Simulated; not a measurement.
# The 1T-HfS2 bilayer (AA) between two gates

How do the bands of the 1T-HfS2 bilayer (AA) follow a displacement field between two gates?

Main program and level: unnamed code; plane-wave DFT, PBE-D3(BJ), built-in PAW.

## (1) Set-up

The cell holds 6 atoms: 4 S and 2 Hf. Cell: a = 3.640 Å, b = 3.640 Å, c = 49.824 Å, α = 90.0°, β = 90.0°, γ = 120.0°. Regions: layer 1: 1T-HfS2, 3 atoms (2 S and 1 Hf); layer 2: 1T-HfS2, 3 atoms (2 S and 1 Hf). Vacuum lies along c.

## (2) Relaxation

The starting cell is a guess, so the in-plane lattice and the atoms are relaxed first, with the slab cut off from its images along the normal.

input.yaml reads:

```yaml
crystal:
  lattice:
    - [3.64, 0.0, 0.0]
    - [-1.82, 3.1523324698, 0.0]
    - [0.0, 0.0, 49.824318383]
  atoms:
    - { symbol: S, position: [0.6666666667, 0.3333333333, 0.4054245127] }
    - { symbol: Hf, position: [0.0, 0.0, 0.437659366] }
    - { symbol: S, position: [0.3333333333, 0.6666666667, 0.4698942194] }
    - { symbol: S, position: [0.6666666667, 0.3333333333, 0.5301057806] }
    - { symbol: Hf, position: [0.0, 0.0, 0.562340634] }
    - { symbol: S, position: [0.3333333333, 0.6666666667, 0.5945754873] }
  periodic: [true, true, false]
kpoints:
  mp_grid: { grid: [12, 12, 1] }
hamiltonian:
  xc: pbe
  dispersion: d3bj
scf:
  occupations: { method: fermi_dirac, width: 0.05 }
  convergence: { dr2_threshold: 1.0e-09 }
relax:
  f_tol: 0.004
  max_steps: 90
  cell: {}
output:
  write_potential: true
  write_density: true
  volumetric_format: npy
```

Run with:

```sh
dft run input.yaml --threads 4 --pin off --max-ram 6144MiB --backend cpu --events-out ev --progress --plain --runs-dir out
```

Numbers of over 12 decimals in the logs are rounded to 6 here.

What it wrote:

```text
Warning: relax.cell: scf.convergence.dr2_threshold = 1e-9 eV is looser than the 1.59022901987e-10 eV advised for a relaxation that steers and ends on the stress (1e-10 eV for each atom of the cell: 6, times the square of relax.cell.stress_2d_tol = 0.05 N/m over 19.4 Å (the atoms' height at the walk's start and 5 Å past either face), 2.574e-2 GPa, over a crystal's default 0.05). What an SCF threshold leaves in a stress goes as its square root, and in the free energy as the threshold itself, and one threshold admits the most on a small cell: [figures from the program's tests cut] Set scf.convergence.dr2_threshold to 1.59022901987e-10 eV or tighter. [rest of the remark cut]
Engine: dft, aarch64-unknown-linux-gnu
Pseudopotentials: kind: paw
Pseudopotential: S, paw, valence charge 6, recommended cutoff 420 eV (normal), S.paw
Pseudopotential: Hf, paw, valence charge 26, recommended cutoff 420 eV (normal), Hf.paw
Functional definition: PBE
  parameter kappa = 0.804
  parameter beta = 0.066725
  exchange = pbe_x(kappa = kappa, mu = beta*pi^2/3)
  correlation = pbe_c(beta = beta)
Crystal: 6 atoms, lattice volume = 571.709 Å³
Basis set: ecut = 420 eV, 11003 PW (Γ), exchange–correlation on 50×50×720 points (8 copies of the dense FFT grid, shifted against one another)
Bands: 46, of which v1, the nominal top of the filled ones, is band 38 counted from 1 (37 counted from 0)
Symmetry: 12 space group operations
Space group: P-3m1 (ITA 164), of the structure as read, at distance tolerance 8.3e-5 Å
k-points: 19 of 144
Non-local potential: S, projectors of the file, l = 0: 2, l = 1: 2, l = 2: 2
Non-local potential: Hf, projectors of the file, l = 0: 3, l = 1: 2, l = 2: 2, l = 3: 3
PAW form: soft (Blöchl's): semilocal exchange-correlation on the pseudo side does not see the compensation charge
PAW one-centre angular grid: S, 110 points (default); XC on 64 Gauss nodes
PAW one-centre angular grid: Hf, 590 points (default); XC on 64 Gauss nodes
Initial density: superposition of atomic densities (neutral atoms: chi_scale 0, normalization atom), corrected by the library's trained network
Initial wavefunctions: pseudopotential atomic-orbital guess
Functional: x = pbe(κ = 0.804, μ = 0.219515), c = pbe(β = 0.066725)
SCF iter   1: F=—  HF=-35061.425639 eV  |F-HF|=—  |Δ(HF+E_count)|=         —  Δρ=7.61e-4  dr2=7.31e-3  ethr=1.77e-3  ⟨swp⟩=10.7  Hψ=4826  notcnv=0  defer=6
preconditioner: auto → Resta (q_TF=auto, 1.949 Å⁻¹)  ε∞=2.1  [insulator: Δε(μ)=0.763 eV  Ē_g=11.515 eV  σ=0.050 eV  W_gap=1.00  n_scr=30 (ndim 8)  ℏωp=12.0 eV  f_vac=0.743  D(μ)=0.00/eV (n_scr^D=0)  ε∞_Penn≈2.1  vacuum switching on, ρ_ref=9.6e-3 e/Å³]
SCF iter   2: F=—  HF=-35061.428240 eV  |F-HF|=—  |Δ(HF+E_count)|=   2.60e-3  Δρ=5.34e-4  dr2=8.98e-3  ethr=9.62e-6  ⟨swp⟩=4.0  Hψ=2758  notcnv=0  defer=44
SCF iter   3: F=—  HF=-35061.427736 eV  |F-HF|=—  |Δ(HF+E_count)|=   5.04e-4  Δρ=3.02e-4  dr2=1.43e-3  ethr=9.62e-6  ⟨swp⟩=2.4  Hψ=1070  notcnv=0  defer=44
SCF iter   4: F=—  HF=-35061.428042 eV  |F-HF|=—  |Δ(HF+E_count)|=   3.06e-4  Δρ=1.20e-4  dr2=9.42e-5  ethr=1.88e-6  ⟨swp⟩=2.9  Hψ=1180  notcnv=0  defer=44
SCF iter   5: F=—  HF=-35061.428350 eV  |F-HF|=—  |Δ(HF+E_count)|=   3.08e-4  Δρ=3.28e-5  dr2=1.47e-5  ethr=1.24e-7  ⟨swp⟩=3.5  Hψ=1840  notcnv=0  defer=44
SCF iter   6: F=—  HF=-35061.428367 eV  |F-HF|=—  |Δ(HF+E_count)|=   1.66e-5  Δρ=1.35e-5  dr2=9.39e-7  ethr=1.93e-8  ⟨swp⟩=2.9  Hψ=1621  notcnv=0  defer=44
SCF iter   7: F=—  HF=-35061.428414 eV  |F-HF|=—  |Δ(HF+E_count)|=   4.74e-5  Δρ=3.85e-6  dr2=7.06e-8  ethr=1.24e-9  ⟨swp⟩=3.0  Hψ=1778  notcnv=0  defer=44
SCF iter   8: F=—  HF=-35061.428414 eV  |F-HF|=—  |Δ(HF+E_count)|=   1.21e-7  Δρ=7.81e-7  dr2=3.58e-9  ethr=9.29e-11  ⟨swp⟩=3.1  Hψ=1769  notcnv=0  defer=44
SCF iter   9: F=—  HF=-35061.428414 eV  |F-HF|=—  |Δ(HF+E_count)|=   2.61e-8  Δρ=4.69e-7  dr2=1.01e-9  ethr=1.32e-12  ⟨swp⟩=12.0  Hψ=7678  notcnv=0
SCF iter  10: F=-35061.428414 eV  HF=-35061.428414 eV  |F-HF|=3.06e-10  |Δ(HF+E_count)|=   6.42e-9  Δρ=9.08e-8  dr2=6.04e-11  ethr=1.32e-12  ⟨swp⟩=9.6  Hψ=6316  notcnv=0
SCF 1 converged in 10 iterations: F = -35061.428414 eV  dr2 = 6.04e-11
  greatest PAW one-centre occupation: 0.999 electrons in one spin orbital (limit 2), on the Hf atom at site 4 (counted from 0), in its partial waves of l = 0
relax step   1: F+E_penalty+E_count = -35061.42841428 eV  Δ(F+E_penalty+E_count) = +0.000e0 eV  max|allowed force component| = 1.752e0 eV/Å  Δτ_max = 0.0000 Å  P = -8.290 N/m  Ω = 571.709 Å³  fix = [c, alpha, beta]  reactions: c -0.000 N/m  (10 SCF iters, accepted)
Crystal: 6 atoms, lattice volume = 564.605 Å³
Basis set: ecut = 420 eV, 10895 PW (Γ), exchange–correlation on 50×50×720 points (8 copies of the dense FFT grid, shifted against one another)
Initial density: handed on by an earlier stage of this run
Initial wavefunctions: those handed on with the density
iter 1 solved again at ethr=7.32e-4 eV; its pass at ethr=3.10e-3 eV (dr2=5.57e-1 eV) is discarded
SCF iter   1: F=—  HF=-35062.112854 eV  |F-HF|=—  |Δ(HF+E_count)|=         —  Δρ=5.58e-3  dr2=6.71e-1  ethr=7.32e-4  ⟨swp⟩=2.4  Hψ=5850  notcnv=0
eigensolver tolerance schedule calibrated: the retry pair's looser diagonalisation under-reported the residual by θ = 0.17 (0.27/decade); ethr = c·dr2/N_el runs at the constant in force after the calibration composes with the one it found (an armed cap, an earlier calibration), c = 1.4e-2
preconditioner: auto → Resta (q_TF=auto, 1.953 Å⁻¹)  ε∞=2.1  [insulator: Δε(μ)=1.150 eV  Ē_g=11.757 eV  σ=0.050 eV  W_gap=1.00  n_scr=30 (ndim 8)  ℏωp=12.1 eV  f_vac=0.751  D(μ)=0.00/eV (n_scr^D=0)  ε∞_Penn≈2.1  vacuum switching on, ρ_ref=1.0e-2 e/Å³]
SCF iter   2: F=—  HF=-35061.981607 eV  |F-HF|=—  |Δ(HF+E_count)|=   1.31e-1  Δρ=2.66e-3  dr2=8.48e-2  ethr=1.19e-4  ⟨swp⟩=6.3  Hψ=2955  notcnv=0
SCF iter   3: F=—  HF=-35061.961182 eV  |F-HF|=—  |Δ(HF+E_count)|=   2.04e-2  Δρ=1.08e-3  dr2=7.54e-3  ethr=1.51e-5  ⟨swp⟩=3.8  Hψ=2409  notcnv=0  defer=5
SCF iter   4: F=—  HF=-35061.960042 eV  |F-HF|=—  |Δ(HF+E_count)|=   1.14e-3  Δρ=4.22e-4  dr2=2.64e-3  ethr=1.34e-6  ⟨swp⟩=3.5  Hψ=2155  notcnv=0  defer=5
SCF iter   5: F=—  HF=-35061.959795 eV  |F-HF|=—  |Δ(HF+E_count)|=   2.46e-4  Δρ=2.05e-4  dr2=9.57e-4  ethr=4.70e-7  ⟨swp⟩=3.7  Hψ=1907  notcnv=0  defer=5
SCF iter   6: F=—  HF=-35061.959698 eV  |F-HF|=—  |Δ(HF+E_count)|=   9.74e-5  Δρ=8.79e-5  dr2=3.68e-5  ethr=1.70e-7  ⟨swp⟩=4.0  Hψ=2124  notcnv=0  defer=5
SCF iter   7: F=—  HF=-35061.959785 eV  |F-HF|=—  |Δ(HF+E_count)|=   8.73e-5  Δρ=3.07e-5  dr2=4.91e-6  ethr=6.55e-9  ⟨swp⟩=3.2  Hψ=2052  notcnv=0  defer=5
[...]
SCF iter   5: F=—  HF=-35062.029806 eV  |F-HF|=—  |Δ(HF+E_count)|=   4.13e-4  Δρ=3.36e-4  dr2=4.33e-4  ethr=1.20e-5  ⟨swp⟩=3.1  Hψ=1635  notcnv=0  defer=22
SCF iter   6: F=—  HF=-35062.029903 eV  |F-HF|=—  |Δ(HF+E_count)|=   9.72e-5  Δρ=8.26e-5  dr2=4.75e-5  ethr=5.70e-7  ⟨swp⟩=3.3  Hψ=2096  notcnv=0  defer=23
SCF iter   7: F=—  HF=-35062.029997 eV  |F-HF|=—  |Δ(HF+E_count)|=   9.32e-5  Δρ=3.41e-5  dr2=4.78e-6  ethr=6.25e-8  ⟨swp⟩=3.0  Hψ=1893  notcnv=0  defer=23
SCF iter   8: F=—  HF=-35062.030060 eV  |F-HF|=—  |Δ(HF+E_count)|=   6.32e-5  Δρ=2.11e-5  dr2=2.36e-6  ethr=6.28e-9  ⟨swp⟩=3.2  Hψ=1954  notcnv=0  defer=23
SCF iter   9: F=—  HF=-35062.030059 eV  |F-HF|=—  |Δ(HF+E_count)|=   5.78e-7  Δρ=5.54e-6  dr2=1.63e-7  ethr=3.10e-9  ⟨swp⟩=2.7  Hψ=1795  notcnv=0  defer=23
SCF iter  10: F=—  HF=-35062.030059 eV  |F-HF|=—  |Δ(HF+E_count)|=   5.31e-8  Δρ=8.10e-7  dr2=6.34e-9  ethr=2.15e-10  ⟨swp⟩=3.1  Hψ=2006  notcnv=0  defer=23
SCF iter  11: F=—  HF=-35062.030059 eV  |F-HF|=—  |Δ(HF+E_count)|=   1.35e-9  Δρ=1.93e-7  dr2=1.02e-9  ethr=1.32e-12  ⟨swp⟩=12.9  Hψ=7894  notcnv=0
SCF iter  12: F=-35062.030059 eV  HF=-35062.030059 eV  |F-HF|=9.17e-10  |Δ(HF+E_count)|=  2.18e-10  Δρ=1.53e-7  dr2=9.40e-10  ethr=1.32e-12  ⟨swp⟩=10.1  Hψ=5521  notcnv=0
SCF 3 converged in 12 iterations: F = -35062.030059 eV  dr2 = 9.40e-10
relax step   3: F+E_penalty+E_count = -35062.03005910 eV  Δ(F+E_penalty+E_count) = -7.027e-2 eV  max|allowed force component| = 5.958e-2 eV/Å  Δτ_max = 0.1917 Å  P = -0.584 N/m  Ω = 564.592 Å³  energy of the carried Pulay correction = +2.101e-4 eV  fix = [c, alpha, beta]  reactions: c -0.000 N/m  (12 SCF iters, accepted)
[...]
relax step   4: F+E_penalty+E_count = -35062.02276623 eV  Δ(F+E_penalty+E_count) = +7.293e-3 eV  max|allowed force component| = 9.792e-2 eV/Å  Δτ_max = 0.1566 Å  P = +0.082 N/m  Ω = 562.532 Å³  energy of the carried Pulay correction = +2.714e-4 eV  fix = [c, alpha, beta]  (11 SCF iters, rejected (line search))
[...]
relax step   5: F+E_penalty+E_count = -35062.03392107 eV  Δ(F+E_penalty+E_count) = -3.862e-3 eV  max|allowed force component| = 1.397e-2 eV/Å  Δτ_max = 0.0471 Å  P = -0.011 N/m  Ω = 563.067 Å³  energy of the carried Pulay correction = +2.555e-4 eV  fix = [c, alpha, beta]  reactions: c -0.000 N/m  (11 SCF iters, accepted)
[...]
relax step   6: F+E_penalty+E_count = -35062.03419957 eV  Δ(F+E_penalty+E_count) = -2.785e-4 eV  max|allowed force component| = 1.443e-3 eV/Å  Δτ_max = 0.0138 Å  P = -0.007 N/m  Ω = 562.879 Å³  energy of the carried Pulay correction = +2.611e-4 eV  fix = [c, alpha, beta]  reactions: c -0.000 N/m  (9 SCF iters, accepted)
Initial wavefunctions: pseudopotential atomic-orbital guess (no wavefunctions were taken with the density)
iter 1 solved again at ethr=1.08e-7 eV; its pass at ethr=3.10e-3 eV (dr2=8.20e-5 eV) is discarded
SCF iter   1: F=—  HF=-35062.033964 eV  |F-HF|=—  |Δ(HF+E_count)|=         —  Δρ=6.83e-6  dr2=4.22e-8  ethr=1.08e-7  ⟨swp⟩=6.6  Hψ=9805  notcnv=0
SCF iter   2: F=—  HF=-35062.033918 eV  |F-HF|=—  |Δ(HF+E_count)|=   4.60e-5  Δρ=4.37e-6  dr2=4.54e-8  ethr=5.56e-11  ⟨swp⟩=5.0  Hψ=3392  notcnv=0
SCF iter   3: F=—  HF=-35062.033918 eV  |F-HF|=—  |Δ(HF+E_count)|=   1.22e-9  Δρ=2.17e-6  dr2=7.27e-9  ethr=5.56e-11  ⟨swp⟩=2.1  Hψ=1560  notcnv=0
SCF iter   4: F=—  HF=-35062.033918 eV  |F-HF|=—  |Δ(HF+E_count)|=   7.25e-9  Δρ=9.08e-7  dr2=4.33e-9  ethr=9.57e-12  ⟨swp⟩=3.0  Hψ=1879  notcnv=0
SCF iter   5: F=-35062.033918 eV  HF=-35062.033918 eV  |F-HF|=4.51e-10  |Δ(HF+E_count)|=  3.42e-10  Δρ=2.70e-7  dr2=1.77e-10  ethr=1.32e-12  ⟨swp⟩=15.3  Hψ=8415  notcnv=0
SCF 7 converged in 5 iterations: F = -35062.033918 eV  dr2 = 1.77e-10
relax step   7: F+E_penalty+E_count = -35062.03391791 eV  Δ(F+E_penalty+E_count) = +2.817e-4 eV  max|allowed force component| = 1.448e-3 eV/Å  Δτ_max = 0.0000 Å  P = -0.005 N/m  Ω = 562.879 Å³  fix = [c, alpha, beta]  reactions: c -0.000 N/m  stress off target by 4.59e-3 N/m on what of the cell is left free  SCF on the basis re-selected at this cell (its energy is not comparable with the rows above)  (5 SCF iters)
basis re-selected at this cell: Δ(F+E_penalty+E_count) = +2.817e-4 eV, ΔP = +0.002 N/m vs the last step (what re-selecting the basis moved, of the pressure what is left beyond the Pulay correction that the steps carried, after the strain that the cell walked since its last selection, with what the two solves' SCF thresholds leave and, on support functions, any second-order correction that the steps lacked; it is no m [...]
WARN: The input density's exchange-correlation potential varies sharply where the density is thin. Do not read a vacuum level from v_tot or v_xc, or from such a field of the output density. On a cell that repeats whose density bears no net charge and no dipole along the vacuum's axis use v_es (v_loc + v_h of the components); under efield.dipole_correction with no amplitude use v_es + v_field, which holds any external [...]
SCF converged after 5 iterations
Free energy (F): -35062.033918 eV
Harris-Foulkes:  -35062.033918 eV  (|F-HF|=4.51e-10)
Internal energy: -35062.033917 eV  (E = F + TS)
E sigma→0 (E₀):  -35062.033917 eV
Entropy (-TS):   -0.000001 eV (-0.000 meV/atom)
Fermi energy:    -5.774202 eV
--- Per-component energies (eV) ---
  E_band       = -1579.634322
  E_kinetic    = 1269.161970
  E_local      = -429405.738952  (includes V_loc(G=0)·N_el)
  E_nonlocal   = -2373.633033
  E_hartree    = 213491.113507
  E_xc         = -988.336467
  E_vxc        = -881.747623  (∫ρ·V_xc dr)
  E_paw        = -16254.931108  (= ΣΔE_a)
  E_vpaw       = 2830.097172  (= ΣTr[D̂ρ^β])
  E_aug_tail   = 0.000004  (compensation charges beyond the density's cutoff)
  E_ewald      = 199202.017065
  E_disp       = -1.686903  (pairwise vdW)
  E_smearing   = -0.000001  (= −TS)
  E_closure    = -0.000000  (closes the sum)
  Σ components = -35062.033918   (vs F -35062.033918, Δ=0.00e0)
--- Forces (eV/Å), atoms counted from 1 ---
  atom   1  S     -0.00000000     0.00000000     0.00124335
  atom   2  Hf     0.00000000    -0.00000000     0.00144758
  atom   3  S     -0.00000000    -0.00000000     0.00014396
  atom   4  S     -0.00000000     0.00000000    -0.00014396
  atom   5  Hf     0.00000000     0.00000000    -0.00144758
  atom   6  S      0.00000000    -0.00000000    -0.00124335
  max |Σ_I F_I| component: 1.73e-17 eV/Å
--- 2D stress c σ (N/m, compression-positive) ---
       -0.004586       0.000000       0.000000
       -0.000000      -0.004586       0.000000
        0.000000       0.000000      -0.000000
  P = ½ c Tr σ = -0.0046 N/m
--- Band table (eV; the first three rows and the last of 19) ---
  k-point 0: bands = [... 34 lower, -6.3996, -6.3996, -6.3150, -6.3150, -4.2986, -4.2986, -4.2716, -4.2716, ... 4 higher]
  k-point 1: bands = [... 34 lower, -6.8307, -6.6099, -6.5918, -6.5109, -4.2790, -4.2462, -4.0442, -4.0163, ... 4 higher]
  k-point 2: bands = [... 34 lower, -7.0883, -7.0023, -6.8881, -6.5596, -4.4423, -4.4214, -3.5123, -3.5016, ... 4 higher]
  k-point 18: bands = [... 34 lower, -8.3510, -8.1599, -8.1599, -8.0281, -3.5676, -3.4602, -2.8458, -2.8458, ... 4 higher]
  the weakly bound empty levels are not read free of the cell's end (no_gap_told)
--- Relaxed structure (6 steps of the walk, 5 accepted, 1 SCFs on fresh bases) ---
  F+E_penalty+E_count = -35062.03391791 eV   max|allowed force component| = 1.448e-3 eV/Å   (the final SCF, on the basis selected at the relaxed cell)
  cell:  # Å, volume = 562.8794 Å³
    - [3.611783, 0, 0]
    - [-1.805892, 3.127896, 0]
    - [0, 0, 49.824318383]
  atoms:
    - { symbol: S, position: [0.666667, 0.333333, 0.412600] }
    - { symbol: Hf, position: [-4.258613888957375e-18, 0, 0.441863] }
    - { symbol: S, position: [0.333333, 0.666667, 0.471064] }
    - { symbol: S, position: [0.666667, 0.333333, 0.528936] }
    - { symbol: Hf, position: [4.2586138889573774e-18, 0, 0.558137] }
    - { symbol: S, position: [0.333333, 0.666667, 0.587400] }
```

Elapsed: 60 s, on 4 threads of Arm Neoverse V2, shared host; peak memory 1.3 GiB.

Step by step:

| step | energy less that of the first step (eV) | largest force component (eV/Å) | volume (Å³) |
| --- | --- | --- | --- |
| 1 | 0.0000 | 1.7522 | 571.71 |
| 2 | -0.5314 | 0.5714 | 564.60 |
| 3 | -0.6016 | 0.0596 | 564.59 |
| 4 | -0.5944 | 0.0979 | 562.53 |
| 5 | -0.6055 | 0.0140 | 563.07 |
| 6 | -0.6058 | 0.0014 | 562.88 |
| 7* | -0.6055 | 0.0014 | 562.88 |

Relaxation steps marked * repeat the geometry before them on a plane-wave basis chosen anew for their cell, so energy and pressure can jump there. Relaxation step 4 was tried and not accepted.

The run keeps the 12 symmetry operations that it works with, so distortions that break them were not tested.

| cell as run | before | after | change |
| --- | --- | --- | --- |
| a (Å) | 3.640 | 3.612 | -0.8 % |
| b (Å) | 3.640 | 3.612 | -0.8 % |

The atoms that moved most (Å, along periodic axes as changes of fractional coordinates times the final cell, across vacuum about the mean position):

| atom | dx | dy | dz | length |
| --- | --- | --- | --- | --- |
| S1 | 0.000 | 0.000 | 0.357 | 0.357 |
| S6 | 0.000 | 0.000 | -0.357 | 0.357 |
| Hf2 | 0.000 | 0.000 | 0.209 | 0.209 |
| Hf5 | 0.000 | 0.000 | -0.209 | 0.209 |
| S4 | 0.000 | 0.000 | -0.058 | 0.058 |
| S3 | 0.000 | 0.000 | 0.058 | 0.058 |

The relaxed structure:

```xyz
6
Lattice="3.6118 0.0000 0.0000 -1.8059 3.1279 0.0000 0.0000 0.0000 49.8243" Properties=species:S:1:pos:R:3
S     1.8059    1.0426   20.5575
Hf    0.0000    0.0000   22.0155
S     0.0000    2.0853   23.4705
S     1.8059    1.0426   26.3539
Hf    0.0000    0.0000   27.8088
S     0.0000    2.0853   29.2668
```

The lattice constant a goes from 3.640 to 3.612 Å.

(Part 1 of 3 ends here.)

[Logs are printed without paths, hosts, clocks, repeated set-up lines and the standing remarks that a program may print on its own settings, such as how far it seeks lower states.]

[Hosts, paths, dates, database ids (printed as entryN), source tags and the programs' standing remarks are cut or masked in the printed files.]

[Maps of the electrostatic potential energy from the program leave out the sawtooth potential of an applied field or a dipole correction, so their vacuum need not be flat; planar profiles and work functions include it.]
